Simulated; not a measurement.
# LaBi (model cell, started as zinc blende): phonons and vibrational spectra, part 2 of 2

Task: relax LaBi (model cell, started as zinc blende), then find its harmonic phonons.

DFT PBEsol, scalar-relativistic, plane waves, PAW.

So far. Step 3 (Relaxing to small forces for the phonons): The forces vanish by symmetry and the pressure is 0.004 GPa, within the tolerances set. The cell now holds 48.56 Å³/atom. The relaxed cell has a = 7.296 Å (conventional setting).

The structure was built from a prototype and need not be the compound's stable phase.

**4. Zone-centre response**

The zone centre comes first: it holds the modes that light can see, as far as symmetry allows. The response to a homogeneous field gives the Born charges and the dielectric tensor, and its change with displacement the Raman tensors.

The input, input.yaml:

```yaml
crystal:
  lattice:
    - [0.0, 3.6482230817, 3.6482230817]
    - [3.6482230817, 0.0, 3.6482230817]
    - [3.6482230817, 3.6482230817, 0.0]
  atoms:
    - { symbol: La, position: [0.0, 0.0, 0.0] }
    - { symbol: Bi, position: [0.25, 0.25, 0.25] }
kpoints:
  mp_grid: { grid: [8, 8, 8] }
hamiltonian:
  xc: pbesol
scf:
  occupations: { method: fixed }
output:
  eigenvalues: true
phonons:
  method: dfpt
  dielectric: true
  rigid_motions: translations
  raman: true
```

Run with:

```
$ dft run input.yaml --threads 4 --pin off --max-ram 7168MiB --backend cpu --events-out ev --progress --plain --runs-dir out
```

Numbers of over 12 decimals in the logs are rounded to 6 here.

Log:

```text
[...]
Crystal: 2 atoms, lattice volume = 97.112 Å³
Basis set: ecut = 420 eV, 1917 PW (Γ), exchange–correlation on 72×72×72 points (8 copies of the dense FFT grid, shifted against one another)
Bands: 17, of which v1, the nominal top of the filled ones, is band 13 counted from 1 (12 counted from 0)
Symmetry: 24 space group operations
k-points: 95 of 512 (irreducible under 4 space group operations, time reversal used)
[...]
SCF iter   1: F=—  HF=-18404.145715 eV  |F-HF|=—  |Δ(HF+E_count)|=         —  Δρ=2.72e-3  dr2=1.26e-2  ethr=1.77e-3  ⟨swp⟩=3.2  Hψ=6896  notcnv=0  defer=4
[...]
SCF iter   8: F=-18404.143739 eV  HF=-18404.143739 eV  |F-HF|=3.64e-12  |Δ(HF+E_count)|=  4.40e-10  Δρ=9.37e-8  dr2=9.32e-12  ethr=1.00e-12  ⟨swp⟩=10.3  Hψ=11306  notcnv=0
SCF 1 converged in 8 iterations: F = -18404.143739 eV  dr2 = 9.32e-12
[...]
DFPT response loops at Γ: preconditioner auto → none (the input reference at scf.mixing.eps_inf says where Resta's filter doesn't serve); β = 0.50; Broyden in place of MSR1
── the response to a field inside a basis, on 8×8×8 k-points: an SCF that follows is theirs, and a resumed run solves both again ──
Bands: 14, of which v1, the nominal top of the filled ones, is band 13 counted from 1 (12 counted from 0)
k-points: 60
[...]
Eigensolver: Dense (60 Hₖ)
SCF iter   1: F=—  HF=-18404.141283 eV  |F-HF|=—  |Δ(HF+E_count)|=         —  Δρ=3.61e-5  dr2=2.77e-7  ethr=1.00e-1
[...]
SCF iter   4: F=-18404.141285 eV  HF=-18404.141285 eV  |F-HF|=1.09e-10  |Δ(HF+E_count)|=   5.20e-9  Δρ=4.27e-7  dr2=6.81e-11  ethr=1.84e-10
SCF 1 converged in 4 iterations: F = -18404.141285 eV  dr2 = 6.81e-11
[...]
SCF converged after 8 iterations
Free energy (F): -18404.143739 eV
[...]
Internal energy: -18404.143739 eV  (E = F + TS)
E sigma→0 (E₀):  -18404.143739 eV
Fermi energy:    5.998563 eV
[...]
--- Band table (eV; the first three rows and the last of 95) ---
  k-point 0: bands = [... 9 lower, -3.5093, 5.0337, 5.0337, 5.0337, 7.2049, 8.0111, 8.0111, 8.0111]
  k-point 1: bands = [... 9 lower, -3.4520, 4.8557, 5.0869, 5.0869, 7.4749, 7.9961, 7.9961, 8.0049]
  k-point 2: bands = [... 9 lower, -3.3163, 4.6371, 5.2078, 5.2078, 7.7632, 7.9571, 7.9571, 7.9957]
  k-point 94: bands = [... 9 lower, -3.0016, 4.8835, 4.9712, 5.9986, 7.1519, 7.9553, 7.9687, 8.0136]
--- Phonons (Γ-DFPT): 2 representative perturbations + reference, on 95 of 512 k-points (Σ response iterations 6) ---
  k mesh reduced under 4 symmetry operations, with k and −k counted as one. Each operation leaves every solved perturbation unchanged. A smaller set is not considered because the run solves the response to a homogeneous field
  ASR residual: 1.577e-4 → 0.000e0 eV/Å²; symmetrization residual: 2.384e-5 eV/Å²
  ASR residual per site (eV/Å²): 1.58e-4 2.40e-5
  Γ frequencies (cm⁻¹): 0.00 0.00 0.00 117.29 117.29 117.29
  ε∞ (high-frequency dielectric tensor):
        9.162048     0.000000    -0.000000
        0.000000     9.162048    -0.000000
       -0.000000    -0.000000     9.162048
  ε⁰ (static dielectric tensor: ions relaxed, cell fixed):
       12.915860     0.000000    -0.000000
        0.000000    12.915860    -0.000000
       -0.000000    -0.000000    12.915860
  ε⁰ − ε∞ (ionic part):
        3.753812    -0.000000    -0.000000
       -0.000000     3.753812    -0.000000
       -0.000000    -0.000000     3.753812
  softest optical mode at Γ: 117.29 cm⁻¹; the repairs (sum rule, projections) moved no ω² at Γ by more than (0.77 cm⁻¹)²
  Born effective charges Z* (e; rows j = field, columns β = displacement):
    site 0:
         2.91629    0.00000   -0.00000
        -0.00000    2.91629    0.00000
        -0.00000    0.00000    2.91629
    site 1:
        -2.91629   -0.00000    0.00000
         0.00000   -2.91629   -0.00000
         0.00000   -0.00000   -2.91629
  Z* charge neutrality: 1.554e-4 e pre-enforcement
  solved inside a basis spanned on kpoints, on 8×8×8 k-points transformed towards the longest dipole: ε∞ is read to err by 2.6e-2, Z* by 1.6e-2 e (field_mesh: kpoints solves on kpoints); Z* is corrected for what the basis lacks
  Raman tensors (in the event stream and the table raman_tensors.tsv): an entry may err by 8.5e-2 Å², one of the second-order susceptibility by 1.7e0 pm/V (basis, points and sum rule); their sum over the sites missed zero by 2.034e-5 Å² ahead of its enforcement
  optical modes at Γ without the LO–TO term, one row a degenerate level:
      ω (cm⁻¹)  modes    IR ((D/Å)²/amu)  static Raman (Å⁴/amu)  depolarisation
        117.29      3             7.0544               140.2921           0.750
  optical modes at Γ + LO–TO along q̂ = [1.0000, 0.0000, 0.0000]:
      ω (cm⁻¹)  modes    IR ((D/Å)²/amu)  static Raman (Å⁴/amu)  depolarisation
        117.29      2             4.7029                93.5280           0.750
        139.26      1             2.3515                34.2369           0.750
  optical modes at Γ + LO–TO along q̂ = [0.0000, 1.0000, 0.0000]:
      ω (cm⁻¹)  modes    IR ((D/Å)²/amu)  static Raman (Å⁴/amu)  depolarisation
        117.29      2             4.7029                93.5280           0.750
        139.26      1             2.3515                34.2369           0.750
  optical modes at Γ + LO–TO along q̂ = [0.0000, 0.0000, 1.0000]:
      ω (cm⁻¹)  modes    IR ((D/Å)²/amu)  static Raman (Å⁴/amu)  depolarisation
        117.29      2             4.7029                93.5280           0.750
        139.26      1             2.3515                34.2369           0.750
```

Run time: 1.8 min. Hardware: 4 threads of Arm Neoverse V2, shared host; peak memory 1.3 GiB.

The column dr2 measures how far the density is from self-consistency, as an energy; F and HF (Harris–Foulkes) agree once it is small.

Numbers from this step:

| Quantity | Value |
| --- | --- |
| sum-rule residual before enforcement | 1.58e-4 eV/Å² |
| miss of the charge sum rule | 1.55e-4 e |
| estimated error of the dielectric tensor | 0.02569 |
| estimated error of the Born charges | 0.01583 e |
| point group | -43m |
| highest optical mode at the zone centre (no LO-TO term) | 117.3 cm⁻¹ |
| lowest optical zone-centre mode | 117.3 cm⁻¹ |
| mean high-frequency dielectric constant | 9.162 |
| largest Born charge (third of the trace) | 2.916 e |
| mean static dielectric constant | 12.92 |
| top of the zone-centre spectrum with the field | 139.3 cm⁻¹ |

Without the LO-TO term. Patterns of degenerate modes are one choice out of their space. The modes at Γ (shares of kinetic energy by element, %):

```tsv
mode	frequency (cm⁻¹)	symmetry	La %	Bi %
1	0.0	acoustic	40	60
2	0.0	acoustic	40	60
3	0.0	acoustic	40	60
4	117.3	T2	60	40
5	117.3	T2	60	40
6	117.3	T2	60	40
```

Displacements in mode 5 (117.3 cm⁻¹), the largest set to 1:
```
La1  0.00  1.00  0.14
Bi2  0.00 -0.66 -0.09
```

Optical modes at the zone centre, without and with the macroscopic field of the longitudinal modes; each column is sorted by frequency, so a row need not hold one and the same mode. Modes with and without the field, by row:

```tsv
rank among optical modes	no field (cm⁻¹)	q along (1, 0, 0) (cm⁻¹)
1	117.3	117.3
2	117.3	117.3
3	117.3	139.3
```

Born charge (rows field, columns displacement) (e), principal values of the symmetric part by kind of site:

```tsv
atom	atoms with these values	low	middle	high	mean
La1	1	2.92	2.92	2.92	2.92
Bi2	1	-2.92	-2.92	-2.92	-2.92
```

In full for Bi2:

```
-2.92  0.00  0.00
 0.00 -2.92  0.00
 0.00  0.00 -2.92
```

High-frequency dielectric tensor:

```
9.16 0.00 0.00
0.00 9.16 0.00
0.00 0.00 9.16
```

Static dielectric tensor (ions relaxed, fixed cell):

```
12.92  0.00  0.00
 0.00 12.92  0.00
 0.00  0.00 12.92
```

Transverse modes. Lines of the infrared spectrum (strongest = 100):

```tsv
position (cm⁻¹)	label	relative intensity
117	T2	100
```

Activity x (w_L - w)^4 (n + 1)/w, 532 nm, 300 K; the tensors are static ones, while 532 nm light lies above the computed direct gap, where resonance would change the heights; modes without the macroscopic field alone. Raman lines, with heights relative to the strongest:

```tsv
position (cm⁻¹)	label	relative intensity
117	T2	100
```

Static second-order susceptibility (pm/V), twice the coefficient d of second-harmonic generation. Second order susceptibility, by row:

```tsv
field along	xx	yy	zz	yz	xz	xy
x	0	0	0	275.9	0	0
y	0	0	0	0	275.9	0
z	0	0	0	0	0	275.9
```

Before it was imposed, the acoustic sum rule was missed by 1.6e-4 eV/Å² and the charge sum rule by 1.6e-4 e. Small misses are needed for a sound result but don't prove that mesh and cutoff are converged. The lowest optical mode is real, 117 cm⁻¹.

**5. The dispersion**

Stability and thermal properties need the whole zone. Linear response on a 4×4×4 q mesh gives force constants as far as a supercell of that size would, and the tensors from the zone-centre run are typed in so that the long-range dipole term is interpolated apart.

input.yaml, the sections that differ from step 4:

```yaml
phonons:
  method: dfpt
  qmesh: [4, 4, 4]
  temperatures: { t_max: 1000, t_step: 50 }
  qpath:
    path:
      - [[0.0, 0.0, 0.0], [-0.5, -0.5, 0.0], [-0.375, -0.375, 0.25]]
      - [[-0.375, 0.0, 0.375], [0.0, 0.0, 0.0], [0.0, 0.0, 0.5], [-0.5, -0.25, 0.25], [-0.5, -0.5, 0.0]]
    npoints: 10
  non_analytic_term:
    high_frequency_dielectric_tensor: [[9.162, 0.0, 0.0], [0.0, 9.162, 0.0], [0.0, 0.0, 9.162]]
    born_effective_charges:
      - { species: La, tensor: [[2.9163, 0.0, 0.0], [0.0, 2.9163, 0.0], [0.0, 0.0, 2.9163]] }
      - { species: Bi, tensor: [[-2.9163, 0.0, 0.0], [0.0, -2.9163, 0.0], [0.0, 0.0, -2.9163]] }
    source: "zone-centre run at this cell"
# crystal, kpoints, hamiltonian, scf, output: as in step 4
```

Log:

```text
Warning: phonons: the dynamical matrix that this run interpolates holds no multipole term above the dipole-dipole one, and a site of this crystal is no centre of inversion, so its interpolated transverse optical and acoustic branches and sound speeds can stay off near Gamma, and the density of states and the thermodynamics with them. What a run solves at a wave vector of phonons.qpoints, Gamma apart, where the deck admits one, is free of this, and under fd what a larger phonons.supercell samples
[...]
Crystal: 2 atoms, lattice volume = 97.112 Å³
Basis set: ecut = 420 eV, 1917 PW (Γ), exchange–correlation on 72×72×72 points (8 copies of the dense FFT grid, shifted against one another)
Bands: 17, of which v1, the nominal top of the filled ones, is band 13 counted from 1 (12 counted from 0)
Symmetry: 24 space group operations
k-points: 29 of 512 (time reversal used)
[...]
SCF iter   1: F=—  HF=-18404.145794 eV  |F-HF|=—  |Δ(HF+E_count)|=         —  Δρ=2.71e-3  dr2=1.26e-2  ethr=1.77e-3  ⟨swp⟩=3.2  Hψ=2104  notcnv=0  defer=2
[...]
SCF iter   8: F=-18404.143739 eV  HF=-18404.143739 eV  |F-HF|=3.64e-12  |Δ(HF+E_count)|=  4.91e-10  Δρ=9.98e-8  dr2=9.06e-12  ethr=1.00e-12  ⟨swp⟩=8.2  Hψ=3677  notcnv=0
SCF 1 converged in 8 iterations: F = -18404.143739 eV  dr2 = 9.06e-12
[...]
NSCF: frozen V_eff on 29 k-points
[...]
DFPT response loops at q = (0, 0, 0) (fractional): preconditioner auto → none (the input reference at scf.mixing.eps_inf says where Resta's filter doesn't serve); β = 0.50; Broyden in place of MSR1
[...]
SCF converged after 8 iterations
Free energy (F): -18404.143739 eV
[...]
Internal energy: -18404.143739 eV  (E = F + TS)
E sigma→0 (E₀):  -18404.143739 eV
Fermi energy:    5.998563 eV
[...]
--- Band table (eV; the first three rows and the last of 29) ---
  k-point 0: bands = [... 9 lower, -3.5093, 5.0337, 5.0337, 5.0337, 7.2049, 8.0111, 8.0111, 8.0111]
  k-point 1: bands = [... 9 lower, -3.4520, 4.8557, 5.0869, 5.0869, 7.4749, 7.9961, 7.9961, 8.0049]
  k-point 2: bands = [... 9 lower, -3.3163, 4.6371, 5.2078, 5.2078, 7.7632, 7.9571, 7.9571, 7.9957]
  k-point 28: bands = [... 9 lower, -3.0016, 4.8835, 4.9712, 5.9986, 7.1519, 7.9553, 7.9687, 8.0136]
--- Phonons (Γ-DFPT): 2 representative perturbations + reference (Σ response iterations 6) ---
  ASR residual: 2.007e-4 → 0.000e0 eV/Å²; symmetrization residual: 2.459e-5 eV/Å²
  ASR residual per site (eV/Å²): 2.01e-4 3.48e-5
  Γ frequencies (cm⁻¹): 0.00 0.00 0.00 117.29 117.29 117.29
--- Phonons (arbitrary-q DFPT): 8 irreducible q on the 4×4×4 mesh ---
  q = [0.0000, 0.0000, 0.0000] (star 1, of the zone-centre solve; hermiticity 1.16e-5, symmetrization 1.31e-12): -0.00 0.00 0.00 117.29 117.29 117.29
  q = [0.0000, 0.0000, 0.2500] (star 8, 2 solved perturbations on 288 of 512 k-point pairs; hermiticity 9.03e-6, symmetrization 8.07e-13): 1.97 1.97 45.89 118.71 118.71 133.64
[...]
q = [0.0000, 0.2500, 0.2500] (star 6, 4 solved perturbations in 528 linear systems a pass and spin channel, the states on 164 of 512 k-point pairs; hermiticity 6.74e-6, symmetrization 4.20e-13): 11.40 11.40 51.50 117.73 117.73 131.58
[...]
sum rule: each row above includes the acoustic sum rule's correction from the zone centre's row sums; it moved no ω² by more than (0.63 cm⁻¹)²
  mesh force constants: q→R imaginary residual 2.24e-18; ASR residual 2.007e-4 → 0.000e0 eV/Å²; symmetrization residual 1.776e-15 eV/Å²
  interpolated dispersion: 63 rows × 6 modes
  density of states and harmonic sums: on the 16×16×16 q-mesh, interpolated from the force constants of a 4×4×4 supercell (with the dipole–dipole term of supplied tensors)
  largest difference from the sums on the solved wave vectors: F 5.54e-2 eV, S 5.92e-5 and C_V 4.02e-6 eV/K
  zero-point energy: 0.028724 eV/cell   skipped modes (ω ≤ 0): 27, of them read as no rigid motion or as one in doubt: 24 (9.082e-2 modes/cell left out, lowest -7.87 cm⁻¹)   left out of the sums: 1.53e-2 of the cell's modes: C_V's classical limit lies that fraction below 3 k_B per atom; for a crystal, a wire or a layer, F and S can be off by more, and a phonons.interpolated_qmesh denser along its periods is the remedy for the sampling
```

Elapsed: 3.1 min, on 4 threads; peak memory 2.3 GiB.

This step gave:

| Property | Result |
| --- | --- |
| sum-rule residual before enforcement | 2.01e-4 eV/Å² |
| lowest frequency on the path | -7.439 cm⁻¹ |
| highest frequency on the path or at a solved wavevector | 139.3 cm⁻¹ |
| lowest mode on the q mesh (acoustic modes at Γ apart) | 1.97 cm⁻¹ |

Frequencies (cm⁻¹) solved at each irreducible wavevector; negative means imaginary. Frequencies by wavevector, by row:

```tsv
q in reciprocal lattice units	star	mode 1	mode 2	mode 3	mode 4	mode 5	mode 6
0 0 0	1	0	0	0	117.3	117.3	117.3
0 0 0.25	8	2	2	45.9	118.7	118.7	133.6
0 0 -0.5	4	5.3	5.3	72.4	120.2	120.2	123.2
0 0.25 0.25	6	11.4	11.4	51.5	117.7	117.7	131.6
0 0.25 -0.5	24	14.9	28.1	75.4	117.2	119	120.2
0 0.25 -0.25	12	9.3	28.7	66.3	118.5	120	123
0 -0.5 -0.5	3	20.3	20.3	86	114.3	117.9	117.9
0.25 -0.5 -0.25	6	27.1	30.6	85.2	108.4	119.1	120.1
```

Interpolated from a 4×4×4 q mesh, with the LO-TO term (at Γ the limit along the path; where Γ stands inside the path, tables give the limit on arrival). The phonon branches at the labelled points (cm⁻¹):

```tsv
point	branch 1	branch 2	branch 3	branch 4	branch 5	branch 6
Γ	0	0	0	117	117	139
halfway	11	11	52	118	118	132
X	20	20	86	114	118	118
halfway	19	26	86	112	118	119
U	15	32	84	111	119	120
jump to K	15	32	84	111	119	120
halfway	4	22	52	119	119	130
Γ	0	0	0	117	117	139
halfway	2	2	46	119	119	134
L	5	5	72	120	120	123
halfway	15	28	76	117	120	120
W	27	31	85	108	119	120
halfway	24	26	86	111	119	120
X	20	20	86	114	118	118
```

The phonon branches as a text plot (rows in cm⁻¹):

```
    136 |******                   ***********
    130 |      **               **           **
    124 |        *           ***               *****
    118 |********************************************************
    112 |            *******                           ***  *****
    106 |                                                 **
    100 |
     93 |
     87 |            *****                               ********
     81 |           *     **                           **
     75 |         **        *                    ******
     69 |        *           **                **
     63 |       *              *              *
     57 |
     51 |      *                *            *
     45 |    **                  *          *
     38 |                                  *
     32 |   *            ******   **      *            *****
     26 |              **      *                     **  ******
     20 |  *     ********       *   *    *          *  **     ***
     14 |      **        ****    ***               * **
      8 | *                  ***    **  *    ********
      2 |*   **                 *    ***    *
     -4 | ***                    *****  ****
         Γ           X  U|K            Γ         L        W     X
```

Tetrahedra on a 16×16×16 mesh, mean over bins of 2 cm-1. Interpolated from a 4×4×4 q mesh. Table of phonon density of states by wavenumber; read off at these points:

```tsv
wavenumber (cm⁻¹)	phonon density of states (1/cm⁻¹/cell)
-9.0	0
-3.0	0.00857
1.0	0.00991
7.0	0.0484
11.0	0.0692
17.0	0.0836
19.0	0.0903
21.0	0.0844
27.0	0.0569
31.0	0.0727
37.0	0.00404
43.0	0.00586
47.0	0.00739
53.0	0.0100
57.0	0.0124
63.0	0.0171
67.0	0.0219
73.0	0.0424
77.0	0.0361
83.0	0.0356
87.0	0
93.0	0
99.0	0
103.0	0
109.0	0.00675
113.0	0.0518
119.0	0.759
123.0	0.0541
129.0	0.0289
133.0	0.0218
139.0	0.00293
```

The partial phonon density of states has structure finer than the step of the table below, so its rows give means over 5 cm⁻¹, whole bins alone (the curve runs from -17.3 to 153 cm⁻¹). Peaks (cm⁻¹: height): Bi 19.1: 0.0565, 75.8: 0.0305, 119.6: 0.129; La 119.6: 0.270.

Phonopy on the run's constants, 13x13x13 mesh, Gaussian sigma 2.0 cm-1. Interpolated from a 4×4×4 q mesh. Partial phonon density of states against wavenumber; means over each step; values in 1/cm⁻¹/cell:

```tsv
wavenumber (cm⁻¹)	Bi	La
-10	0.00192	0.00122
-5	0.00761	0.00478
0	0.00488	0.00296
5	0.0177	0.0101
10	0.0408	0.0224
15	0.0509	0.0268
20	0.0540	0.0273
25	0.0433	0.0210
30	0.0380	0.0173
35	0.0115	0.00540
40	0.00303	0.00171
45	0.00457	0.00247
50	0.00544	0.00279
55	0.00807	0.00383
60	0.00962	0.00416
65	0.0145	0.00557
70	0.0228	0.00722
75	0.0298	0.00754
80	0.0295	0.00463
85	0.0199	0.00129
90	0.00157	4.2e-5
95	3.1e-6	0
100	0	1.0e-6
105	7.2e-5	0.00141
110	0.00236	0.0217
115	0.0388	0.0985
120	0.103	0.219
125	0.0193	0.0465
130	0.00875	0.0187
135	0.00600	0.0108
140	0.00151	0.00246
145	2.6e-5	4.2e-5
150	0	0
```

Second derivatives of the energy by pair, one row for each kind of neighbour of each atom listed. Each entry sums the pair over the periodic images of the supercell that the q mesh stands for, and in a polar crystal it holds the long-range dipole part too. Force constants by pair, by row:

```tsv
atom	neighbour	distance (Å)	third of the trace (eV/Å²)	along the pair's line (eV/Å²)
La1	itself	0	5.318	–
La1	Bi	3.159	-1.157	-3.205
La1	La	5.159	-0.0491	-0.296
La1	Bi	6.05	-0.0197	0.1062
La1	La	7.296	-0.0174	-0.0825
Bi2	itself	0	4.481	–
Bi2	La	3.159	-1.157	-3.205
Bi2	Bi	5.159	0.0175	-0.2459
Bi2	La	6.05	-0.0197	0.1062
Bi2	Bi	7.296	-0.0139	-0.0598
```

Symmetry leaves 8 wavevectors to solve. The lowest mode among them, the acoustic zeros apart, lies at q = (0, 0, 0.25) and is real, 2.0 cm⁻¹. Between them the interpolated path dips to 7i cm⁻¹.

**6. Results**

| Quantity | Value |
| --- | --- |
| space group after relaxation (within 0.01 Å) | F-43m |
| volume per atom | 48.6 Å³ |
| gap on the k-mesh | 1.15 eV |
| highest optical mode at the zone centre (no LO-TO term) | 117 cm⁻¹ |
| top of the zone-centre spectrum with the field | 139 cm⁻¹ |
| lowest optical zone-centre mode | 117 cm⁻¹ |
| mean high-frequency dielectric constant | 9.16 |
| mean static dielectric constant | 12.9 |
| largest Born charge (third of the trace) | 2.92 e |
| lowest mode on the q mesh (acoustic modes at Γ apart) | 2.0 cm⁻¹ |
| highest frequency on the path or at a solved wavevector | 139 cm⁻¹ |
| imaginary modes on the 4×4×4 q mesh | none |

**Reading.** No mode is imaginary at the 8 irreducible wavevectors solved, but between them the interpolated path dips to 7.4i cm⁻¹, so stability is not settled. Without the field, the optical modes at Γ form one degenerate level at 117 cm⁻¹. With the macroscopic field of the longitudinal modes the top of the zone-centre spectrum lies at 139 cm⁻¹, against 117 cm⁻¹ without it. Lattice motion raises the mean dielectric constant from 9.162 to 12.92. The strongest infrared line is at 117 cm⁻¹. Averaged over orientations, the strongest Raman line at 532 nm and 300 K is at 117 cm⁻¹, among the modes without the field; their longitudinal partners can be Raman active too. The tensors are the static, non-resonant ones, while 532 nm light (2.33 eV) lies above the computed gap. The program warns that the interpolation holds no quadrupole term, so branches close to Γ can be off in this crystal. Spin-orbit coupling is left out, which can matter for the heavy elements here. The starting cell was built on a prototype and not taken from a measurement, so the phase need not exist. These are harmonic frequencies at zero temperature: anharmonic shifts, linewidths and thermal expansion are left out.

[Logs are printed without paths, hosts, clocks, repeated set-up lines and the standing remarks that a program may print on its own settings, such as how far it seeks lower states.]

[Hosts, paths, dates, database ids (printed as entryN), source tags and the programs' standing remarks are cut or masked in the printed files.]
